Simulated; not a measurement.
# Binding across the interface in twisted Zr2CO2 MXene/1T-TaS2 bilayer, 21.79° (56 atoms), part 2 of 3

How much energy holds the two parts of twisted Zr2CO2 MXene/1T-TaS2 bilayer, 21.79° (56 atoms) together, how does it fall off with distance, and how much does it hang on the functional?

Kohn-Sham DFT, PBE+D3(BJ), PAW (set soft_2), plane waves.

The cell: 7 C, 14 Zr, 14 O, 7 Ta and 14 S. Spin–orbit coupling is left out.

So far. Step 2 (Single point at the start): The r.m.s. force at the start is 0.27 eV/Å. Step 3 (Relaxation): The relaxation converged after 9 steps, 0.342 eV below its start, with a largest force component of 0.045 eV/Å.

### Step 4. Single point at the relaxed geometry

The electronic structure is read at the final geometry, in a run of its own.

input.yaml reads:

```yaml
crystal:
  lattice:
    - [8.8236, 0.0, 0.0]
    - [-4.4118, 7.64146, 0.0]
    - [0.0, 0.0, 22.57]
  atoms:
    - { symbol: C, position: [0.00249, 0.99833, 0.36809] }
    - { symbol: Zr, position: [0.19278, 0.23601, 0.42991] }
    - { symbol: Zr, position: [0.2405, 0.04584, 0.30665] }
    - { symbol: O, position: [0.24083, 0.04621, 0.46948] }
    - { symbol: O, position: [0.19282, 0.23628, 0.2667] }
    - { symbol: C, position: [0.14526, 0.42666, 0.36832] }
    [... 44 atom lines left out ...]
    - { symbol: Ta, position: [0.03396, 0.92485, 0.66483] }
    - { symbol: S, position: [0.273, 0.11648, 0.73435] }
    - { symbol: S, position: [0.22361, 0.8722, 0.59983] }
    - { symbol: Ta, position: [0.15671, 0.61567, 0.66627] }
    - { symbol: S, position: [0.40619, 0.82801, 0.73364] }
    - { symbol: S, position: [0.36835, 0.59342, 0.59943] }
kpoints:
  mp_grid: { grid: [3, 3, 1] }
hamiltonian:
  xc: pbe
  dispersion: d3bj
scf:
  occupations: { method: fermi_dirac, width: 0.025 }
output:
  forces: true
  populations: true
  dos:
    method: { smearing: { sigma: 0.15 } }
    de: 0.1
    projected:
      site_lists:
        C: [C]
        O: [O]
        S: [S]
        Ta: [Ta]
        Zr: [Zr]
        layer_1: [0, 1, 2, 3, 4, 5, 6, 7, 8, 9, 10, 11, 12, 13, 14, 15, 16, 17, 18, 19, 20, 21, 22, 23, 24, 25, 26, 27, 28, 29, 30, 31, 32, 33, 34]
        layer_2: [35, 36, 37, 38, 39, 40, 41, 42, 43, 44, 45, 46, 47, 48, 49, 50, 51, 52, 53, 54, 55]
  eigenvalues: true
  write_density: true
  write_potential: true
  volumetric_format: npy
```

Started as:

```console
dft run input.yaml --threads 8 --pin off --max-ram 31232MiB --backend cpu --events-out ev --progress --plain --runs-dir out
```

Numbers of over 12 decimals in the logs are rounded to 6 here.

Output:

```text
[...]
Crystal: 56 atoms, lattice volume = 1521.786 Å³
Basis set: ecut = 420 eV, 29793 PW (Γ), exchange–correlation on 120×120×320 points (8 copies of the dense FFT grid, shifted against one another)
Bands: 284, of which v1, the nominal top of the filled ones, is band 228 counted from 1 (227 counted from 0)
Symmetry: 1 space group operations
[...]
k-points: 5 of 9 (time reversal used)
[...]
SCF iter   1: F=—  HF=-150508.864529 eV  |F-HF|=—  |Δ(HF+E_count)|=         —  Δρ=4.03e-3  dr2=6.75e-1  ethr=1.77e-3  ⟨swp⟩=8.0  Hψ=6189  notcnv=0  defer=197
[...]
SCF iter  12: F=-150508.771775 eV  HF=-150508.771775 eV  |F-HF|=2.59e-9  |Δ(HF+E_count)|=   1.87e-7  Δρ=1.80e-6  dr2=6.51e-8  ethr=2.20e-11  ⟨swp⟩=23.2  Hψ=13441  notcnv=0
SCF 1 converged in 12 iterations: F = -150508.771775 eV  dr2 = 6.51e-8
[...]
WARN: The output density's exchange-correlation potential varies sharply where the density is thin. Do not read a vacuum level from v_tot or v_xc, or from such a field of the output density. On a cell that repeats whose density bears no net charge and no dipole along the vacuum's axis use v_es (v_loc + v_h of the components); [...]
SCF converged after 12 iterations
Free energy (F): -150508.771775 eV
[...]
Internal energy: -150508.759571 eV  (E = F + TS)
E sigma→0 (E₀):  -150508.765673 eV
Entropy (-TS):   -0.012205 eV (-0.218 meV/atom)
Fermi energy:    4.254956 eV
[...]
--- Forces (eV/Å), atoms counted from 1 ---
  atom   1  C      0.00088163    -0.00287553     0.00329175
  atom   2  Zr     0.00720440     0.00311362    -0.00482091
  atom   3  Zr    -0.00016749     0.00130497     0.00066513
  atom   4  O      0.00495505    -0.00351087    -0.00136514
  atom   5  O      0.00023045    -0.00091284     0.00209250
  atom   6  C     -0.00023403    -0.00445367    -0.00309718
  atom   7  Zr     0.00396355     0.00517992     0.00362989
  atom   8  Zr     0.00104628    -0.00748300     0.00015577
  atom   9  O      0.00148843    -0.00295086    -0.00332080
  atom  10  O      0.00106135    -0.00226645     0.00086578
  atom  11  C      0.00278883    -0.00134164    -0.00173157
  atom  12  Zr     0.00192675     0.00092316     0.00430890
  atom  13  Zr     0.00096479    -0.00046655     0.00294485
  atom  14  O     -0.00036799    -0.00352861    -0.00465918
[...]
atom  55  S     -0.00619776     0.02494075    -0.00605790
  atom  56  S      0.00826812    -0.00058092     0.01441131
  max |Σ_I F_I| component: 2.79e-4 eV/Å
--- Band table (eV; the first three rows and the last of 5) ---
[...]
--- Löwdin populations: 56 sites ---
  site symbol       q [e]
     0      C      4.9064
     1     Zr     10.8381
     2     Zr     10.8217
[...]
55      S      6.2203
  spilling = 0.005487 (of n_electrons = 455.000000)
```

Elapsed: 1.8 min, on 8 threads of Arm Neoverse V1, shared host; peak memory 8.6 GiB.

The program notes that the exchange-correlation potential is rough where the density is thin.

Read from the output:

| Item | Value |
| --- | --- |
| free energy | -150508.7718 eV |
| free energy per atom | -2687.6566 eV/atom |
| SCF cycles | 12 |
| r.m.s. force component | 0.01015 eV/Å |
| longest force | 0.04602 eV/Å |
| Fermi energy | 4.255 eV |
| levels partly filled by over 2 per cent | 3 |
| potential in mid-vacuum, over the Fermi level | 5.154 eV |
| potential 4.5 Å over the upper face | 5.167 eV |
| potential 4.5 Å under the lower face | 5.142 eV |
| spilling of the projection | 0.005487 |

Löwdin charges by element (they lack the spilled electrons, 0.045 e an atom on average):

| element | coordination | atoms | mean charge (e) | spread | least | most |
| --- | --- | --- | --- | --- | --- | --- |
| C | all | 7 | -0.906 | 0.0011 | -0.908 | -0.905 |
| O | all | 14 | -0.64 | 0.002 | -0.642 | -0.637 |
| S | all | 14 | -0.192 | 0.0293 | -0.227 | -0.144 |
| Ta | all | 7 | 0.588 | 0.0399 | 0.541 | 0.654 |
| Zr | all | 14 | 1.17 | 0.0091 | 1.16 | 1.18 |

By region:

| region | atoms | mean length of the force (eV/Å) |
| --- | --- | --- |
| layer 1 | 35 | 0.005 |
| layer 2 | 21 | 0.026 |

States in the cell by windows of 0.5 eV, zero at the Fermi level; the larger projections on atomic orbitals stand beside the total:

| from (eV) | to (eV) | total | layer 1 | O p | S p | Zr d | Ta d | C p |
| --- | --- | --- | --- | --- | --- | --- | --- | --- |
| -10 | -9.5 | 5.2 | 5.1 | 0.1 | 0.0 | 0.7 | 0.0 | 0.0 |
| -9.5 | -9 | 8.5 | 8.5 | 0.1 | 0.0 | 2.2 | 0.0 | 0.0 |
| -9 | -8.5 | 0.3 | 0.3 | 0.0 | 0.0 | 0.1 | 0.0 | 0.0 |
| -8.5 | -7 | 0.0 | 0.0 | 0.0 | 0.0 | 0.0 | 0.0 | 0.0 |
| -7 | -6.5 | 0.8 | 0.0 | 0.0 | 0.5 | 0.0 | 0.2 | 0.0 |
| -6.5 | -6 | 3.9 | 0.1 | 0.1 | 2.2 | 0.0 | 1.0 | 0.0 |
| -6 | -5.5 | 8.4 | 2.8 | 1.5 | 3.3 | 0.8 | 1.4 | 0.3 |
| -5.5 | -5 | 24.5 | 15.3 | 9.1 | 6.0 | 4.1 | 2.2 | 1.1 |
| -5 | -4.5 | 30.4 | 22.2 | 15.1 | 5.8 | 5.5 | 1.8 | 0.7 |
| -4.5 | -4 | 34.7 | 25.3 | 18.0 | 6.0 | 5.0 | 2.6 | 1.3 |
| -4 | -3.5 | 29.8 | 16.4 | 12.8 | 8.5 | 1.9 | 4.0 | 0.7 |
| -3.5 | -3 | 10.9 | 1.3 | 0.9 | 6.2 | 0.2 | 2.9 | 0.2 |
| -3 | -2.5 | 14.5 | 5.9 | 1.4 | 7.0 | 1.8 | 1.0 | 2.5 |
| -2.5 | -2 | 17.5 | 9.8 | 2.3 | 6.2 | 2.9 | 1.0 | 4.1 |
| -2 | -1.5 | 16.3 | 9.7 | 2.1 | 5.5 | 2.6 | 0.8 | 4.7 |
| -1.5 | -1 | 14.4 | 12.8 | 2.9 | 1.0 | 2.9 | 0.4 | 6.5 |
| -1 | -0.5 | 6.2 | 2.9 | 0.8 | 1.2 | 0.6 | 1.9 | 1.4 |
| -0.5 | 0 | 4.3 | 0.5 | 0.1 | 1.2 | 0.1 | 2.4 | 0.3 |
| 0 | 0.5 | 4.8 | 0.1 | 0.0 | 1.3 | 0.0 | 3.3 | 0.0 |
| 0.5 | 1 | 4.6 | 1.4 | 0.4 | 1.1 | 1.0 | 1.9 | 0.0 |
| 1 | 1.5 | 14.8 | 7.2 | 1.3 | 2.3 | 5.5 | 4.8 | 0.3 |
| 1.5 | 2 | 9.9 | 5.6 | 0.7 | 1.1 | 4.5 | 2.9 | 0.3 |
| 2 | 2.5 | 7.8 | 2.6 | 0.3 | 0.9 | 2.1 | 3.9 | 0.2 |
| 2.5 | 3 | 16.0 | 10.6 | 0.8 | 0.7 | 8.7 | 4.2 | 0.8 |

Between -26 and -10 eV lie 56 more states.

The stored curve holds about 287 of the 455 electrons; the rest, give or take the few that broadening carries across the Fermi level, lie in deeper levels below its range.

The levels nearest the highest filled one (over half full), pooled over k-points and spins:

| level less the highest filled one (eV) | occupation |
| --- | --- |
| -0.0697 | 1.99 |
| -0.0682 | 1.99 |
| -0.0588 | 1.99 |
| -0.0347 | 1.97 |
| -0.0074 | 1.92 |
| 0 | 1.90 |
| 0.0896 | 0.685 |
| 0.236 | 0.003 |
| 0.257 | 0.001 |
| 0.257 | 0.001 |
| 0.357 | 0 |
| 0.397 | 0 |

Planar average of the electrostatic potential energy along the normal, with the Fermi level as zero, after a running mean with a triangular window 4 Å wide at its base:

| height (Å) | potential energy (eV) |
| --- | --- |
| 0.0 | 5.15 |
| 0.7 | 5.15 |
| 1.3 | 5.14 |
| 2.0 | 5.14 |
| 2.5 | 5.13 |
| 3.2 | 5.08 |
| 3.8 | 4.79 |
| 4.5 | 3.17 |
| 5.1 | 0.31 |
| 5.8 | -4.72 |
| 6.3 | -8.24 |
| 7.1 | -10.13 |
| 7.8 | -9.47 |
| 8.3 | -9.18 |
| 9.0 | -9.70 |
| 9.6 | -10.16 |
| 10.3 | -8.16 |
| 10.9 | -4.74 |
| 11.6 | -0.77 |
| 12.1 | 0.23 |
| 12.8 | -1.67 |
| 13.4 | -4.84 |
| 14.1 | -8.35 |
| 14.7 | -10.18 |
| 15.4 | -10.18 |
| 16.1 | -7.75 |
| 16.6 | -4.81 |
| 17.4 | -0.56 |
| 17.9 | 2.09 |
| 18.6 | 4.23 |
| 19.2 | 4.97 |
| 19.9 | 5.15 |
| 20.5 | 5.17 |
| 21.2 | 5.17 |
| 21.7 | 5.16 |
| 22.4 | 5.16 |

Electrostatic potential energy in the ca plane at fractional y = 0.593, with atoms of C and Zr and O and Ta and S within 0.2 Å of it. With pseudopotentials it is smooth inside the atoms' cores, unlike the true potential.

Ten even steps from '0' (-41 eV) to '9' (9 eV), each cell a mean:
```
76778889989999999999998888644799999999999999
88885258999999999999988888644799999999999999
99971017999999999999987667766899999999999999
99972027999999999999875346888999999999999999
88886568888999999999874236899999999999999999
88888887767899999998875446899999999999999999
88889986324789999998887667889999999999999999
78889873001689999998888888766899999999999999
78999873001689999999999987411589999999999999
88999986324789999999999987211389999999999999
88888888767899999999999987311489999999999999
76788888888999999999999888644799999999999999
65678899888999999976788889888999999999999999
65578998878899999731258999999999999999999999
76678987556789999513137999999999999999999999
78889874102689999612137999999999999999999999
68999873001589999742368888999999999999999999
88899975102689999987776567899999999999999999
77789987546789999999863114789999999999999999
43368998877789999999740001689999999999999999
00037899985248999999740001689999999999999999
00016899982017999999851003689999999999999999
00026899984128999998875346889999999999999999
31257999988679999998888778877899999999999999
```
Columns run along c (16.0 Å, from fractional 0.29 to 1.00 of the cell; values clipped at the 3rd and 97th percentile), rows up along a (8.8 Å). Atoms in or near the plane, at fractional coordinates: C at (0.37, 0.86), Zr at (0.31, 0.10), O at (0.47, 0.10), Ta at (0.67, 0.16), S at (0.60, 0.37).

Valence density in the ca plane at fractional y = 0.593, with atoms of C and Zr and O and Ta and S within 0.2 Å of it. It is the smooth field of the valence electrons, not physical close to the nuclei.

Ten steps, logarithmic in the rise over the least value, from '0' (0.0 e/Å³) to '9' (5.5 e/Å³), each cell a mean:
```
00000000001234445554333332101233333334566542
00000000001122356665432211000122333334566542
00000000001112457776432110000112233444555532
00000000001122356776432110000112335665444321
00000000011222345665432211000123445776433210
00000000123433334444444321001234445665432210
00000000135654333335676431101234444444443321
00000000247765322236888531001133443334455532
00000000247764322346887531000122332234566653
00000000135654333445676421000011222234666653
00000000123433334444444321000011222234666653
00000000011234444544333332100123333334566542
00000000011245544443334443111345554333444321
00000000012355544333344443112466665332222210
00000000134555433334565542113565565422211100
00000000246764322235787532113565565422211100
00000000257874322346888631012456665432222110
00000000246764323345787521001245555554332210
00000000134554333334565432100123446887532210
00000000012467653333345654210112358998632210
00000000012588874322347886310112358999632110
00000000012689985322358997411123357998533210
00000000012689985322347997311233445676444321
00000000012467764333335664211234443444455432
```
Columns run along c (16.0 Å, from fractional 0.10 to 0.80 of the cell), rows up along a (8.8 Å). Atoms in or near the plane, at fractional coordinates: C at (0.37, 0.86), Zr at (0.31, 0.10), O at (0.47, 0.10), Ta at (0.67, 0.16), S at (0.60, 0.37).

3 levels are partly filled, by over 2 % (on the run's k-points): at this level the cell shows no clear gap. Levels of broken or missing bonds inside a gap of the host would look the same. Mean Löwdin charges: C -0.91, O -0.64, S -0.19, Ta +0.59, Zr +1.17 e (they miss 0.55 % of the electrons, so they add up to more than the cell's charge). Within 0.4 eV of the Fermi level the largest share is Ta d (64 % of the projected weight). The potential stands 5.17 eV above the Fermi level over the upper face and 5.14 eV under the lower one, a reading of the work function, with no dipole correction.

### Step 5. The lower part alone

The lower part (layer 1) is solved alone, atoms held, in the same cell.

input.yaml reads:

```yaml
crystal:
  lattice:
    - [8.8236, 0.0, 0.0]
    - [-4.4118, 7.64146, 0.0]
    - [0.0, 0.0, 22.57]
  atoms:
    - { symbol: C, position: [0.00249, 0.99833, 0.36809] }
    - { symbol: Zr, position: [0.19278, 0.23601, 0.42991] }
    - { symbol: Zr, position: [0.2405, 0.04584, 0.30665] }
    - { symbol: O, position: [0.24083, 0.04621, 0.46948] }
    - { symbol: O, position: [0.19282, 0.23628, 0.2667] }
    - { symbol: C, position: [0.14526, 0.42666, 0.36832] }
    [... 23 atom lines left out ...]
    - { symbol: O, position: [0.90718, 0.3791, 0.26676] }
    - { symbol: C, position: [0.85977, 0.56962, 0.36813] }
    - { symbol: Zr, position: [0.05035, 0.80795, 0.42948] }
    - { symbol: Zr, position: [0.09752, 0.61712, 0.30679] }
    - { symbol: O, position: [0.09849, 0.61833, 0.46931] }
    - { symbol: O, position: [0.04995, 0.80756, 0.26664] }
kpoints:
  mp_grid: { grid: [3, 3, 1] }
hamiltonian:
  xc: pbe
  dispersion: d3bj
scf:
  occupations: { method: fermi_dirac, width: 0.025 }
output:
  forces: true
  eigenvalues: true
  write_density: true
  write_potential: true
  volumetric_format: npy
```

Output:

```text
[...]
Crystal: 35 atoms, lattice volume = 1521.786 Å³
Basis set: ecut = 420 eV, 29793 PW (Γ), exchange–correlation on 120×120×320 points (8 copies of the dense FFT grid, shifted against one another)
Bands: 175, of which v1, the nominal top of the filled ones, is band 140 counted from 1 (139 counted from 0)
Symmetry: 1 space group operations
[...]
k-points: 5 of 9 (time reversal used)
[...]
SCF iter   1: F=—  HF=-68324.630470 eV  |F-HF|=—  |Δ(HF+E_count)|=         —  Δρ=2.82e-3  dr2=1.63e-1  ethr=1.77e-3  ⟨swp⟩=7.2  Hψ=3757  notcnv=0  defer=46
[...]
SCF iter  10: F=-68324.611835 eV  HF=-68324.611835 eV  |F-HF|=7.39e-9  |Δ(HF+E_count)|=   3.35e-8  Δρ=1.12e-6  dr2=1.74e-8  ethr=3.57e-11  ⟨swp⟩=20.8  Hψ=7845  notcnv=0
SCF 1 converged in 10 iterations: F = -68324.611835 eV  dr2 = 1.74e-8
[...]
SCF converged after 10 iterations
Free energy (F): -68324.611835 eV
[...]
Internal energy: -68324.611835 eV  (E = F + TS)
E sigma→0 (E₀):  -68324.611835 eV
Fermi energy:    0.566906 eV
[...]
--- Forces (eV/Å), atoms counted from 1 ---
  atom   1  C      0.00277979    -0.00011815    -0.01208926
  atom   2  Zr     0.00693166    -0.00730404    -0.14329581
  atom   3  Zr    -0.00136547    -0.00020573    -0.01665184
  atom   4  O     -0.00162305    -0.03320055     0.06411991
  atom   5  O      0.00011252    -0.00085091    -0.00371620
  atom   6  C     -0.00238586    -0.00512970    -0.01239111
  atom   7  Zr     0.02648532     0.01653469    -0.13401802
  atom   8  Zr     0.00118918    -0.00572280    -0.01294366
  atom   9  O     -0.06678343     0.05642869     0.13298262
  atom  10  O      0.00001416    -0.00300576    -0.00511088
  atom  11  C      0.00646668    -0.00476760    -0.01473414
  atom  12  Zr     0.01064824    -0.01030524    -0.06210005
  atom  13  Zr     0.00187122    -0.00302220    -0.01317152
  atom  14  O      0.04809048     0.05798973     0.13520048
[...]
atom  34  O     -0.01565858    -0.08391812     0.12832354
  atom  35  O      0.00219313     0.00144510    -0.00245486
  max |Σ_I F_I| component: 1.44e-5 eV/Å
--- Band table (eV; the first three rows and the last of 5) ---
[...]
```

It took 43 s on 8 threads; peak memory 5.4 GiB.

### Step 6. The upper part alone

The upper part (layer 2) is solved alone in the same way.

input.yaml, the sections that differ from step 5:

```yaml
crystal:
  lattice:
    - [8.8236, 0.0, 0.0]
    - [-4.4118, 7.64146, 0.0]
    - [0.0, 0.0, 22.57]
  atoms:
    - { symbol: Ta, position: [0.46644, 0.07606, 0.66513] }
    - { symbol: S, position: [0.70124, 0.2572, 0.73506] }
    - { symbol: S, position: [0.65528, 0.02633, 0.59465] }
    - { symbol: Ta, position: [0.34467, 0.3596, 0.6666] }
    - { symbol: S, position: [0.56608, 0.55326, 0.73363] }
    - { symbol: S, position: [0.51394, 0.30644, 0.59439] }
    [... 9 atom lines left out ...]
    - { symbol: Ta, position: [0.03396, 0.92485, 0.66483] }
    - { symbol: S, position: [0.273, 0.11648, 0.73435] }
    - { symbol: S, position: [0.22361, 0.8722, 0.59983] }
    - { symbol: Ta, position: [0.15671, 0.61567, 0.66627] }
    - { symbol: S, position: [0.40619, 0.82801, 0.73364] }
    - { symbol: S, position: [0.36835, 0.59342, 0.59943] }
# kpoints, hamiltonian, scf, output: as in step 5
```

Output:

```text
[...]
Crystal: 21 atoms, lattice volume = 1521.786 Å³
Basis set: ecut = 420 eV, 29793 PW (Γ), exchange–correlation on 120×120×320 points (8 copies of the dense FFT grid, shifted against one another)
Bands: 109, of which v1, the nominal top of the filled ones, is band 88 counted from 1 (87 counted from 0)
Symmetry: 1 space group operations
[...]
k-points: 5 of 9 (time reversal used)
[...]
SCF iter   1: F=—  HF=-82182.335254 eV  |F-HF|=—  |Δ(HF+E_count)|=         —  Δρ=2.62e-3  dr2=1.54e-1  ethr=1.77e-3  ⟨swp⟩=8.0  Hψ=2411  notcnv=0  defer=18
[...]
SCF iter   8: F=-82182.312588 eV  HF=-82182.312588 eV  |F-HF|=1.49e-7  |Δ(HF+E_count)|=   3.59e-7  Δρ=9.18e-7  dr2=1.31e-8  ethr=5.71e-11  ⟨swp⟩=22.8  Hψ=5187  notcnv=0
SCF 1 converged in 8 iterations: F = -82182.312588 eV  dr2 = 1.31e-8
[...]
WARN: The input density's exchange-correlation potential varies sharply where the density is thin. Do not read a vacuum level from v_tot or v_xc, or from such a field of the output density. On a cell that repeats whose density bears no net charge and no dipole along the vacuum's axis use v_es (v_loc + v_h of the components); [...]
SCF converged after 8 iterations
Free energy (F): -82182.312588 eV
[...]
Internal energy: -82182.300304 eV  (E = F + TS)
E sigma→0 (E₀):  -82182.306446 eV
Entropy (-TS):   -0.012284 eV (-0.585 meV/atom)
Fermi energy:    -1.070200 eV
[...]
--- Forces (eV/Å), atoms counted from 1 ---
  atom   1  Ta    -0.02810586    -0.00032187     0.12613698
  atom   2  S     -0.02661373     0.00925788    -0.01008080
  atom   3  S     -0.05610934    -0.09005687    -0.15286700
  atom   4  Ta     0.00947990    -0.03883868     0.05334228
  atom   5  S      0.01073732    -0.00372958    -0.01070478
  atom   6  S      0.06575594    -0.00272123    -0.11018110
  atom   7  Ta     0.01353625     0.00657523     0.10082679
  atom   8  S      0.01127622    -0.01845051    -0.02143129
  atom   9  S     -0.00068198     0.04574951    -0.19498336
  atom  10  Ta     0.01005946     0.01368213     0.07549064
  atom  11  S     -0.00112576    -0.01744359     0.00370931
  atom  12  S     -0.02517984    -0.03924789    -0.02354445
  atom  13  Ta     0.02165572    -0.00099668     0.13366800
  atom  14  S     -0.01202708     0.02286215    -0.01297049
[...]
atom  20  S     -0.00360895     0.02145034    -0.00793985
  atom  21  S      0.04271214    -0.03864958    -0.04928758
  max |Σ_I F_I| component: 1.20e-5 eV/Å
--- Band table (eV; the first three rows and the last of 5) ---
[...]
```

It took 23 s on 8 threads; peak memory 3.7 GiB; 2.9 min of CPU time.

The whole (-150508.772 eV) less the lower (-68324.612 eV) and the upper part (-82182.313 eV) leaves -1.847 eV.

[end of part 2 of 3]

[Logs are printed without paths, hosts, clocks, repeated set-up lines and the standing remarks that a program may print on its own settings, such as how far it seeks lower states.]

[Hosts, paths, dates, database ids (printed as entryN), source tags and the programs' standing remarks are cut or masked in the printed files.]
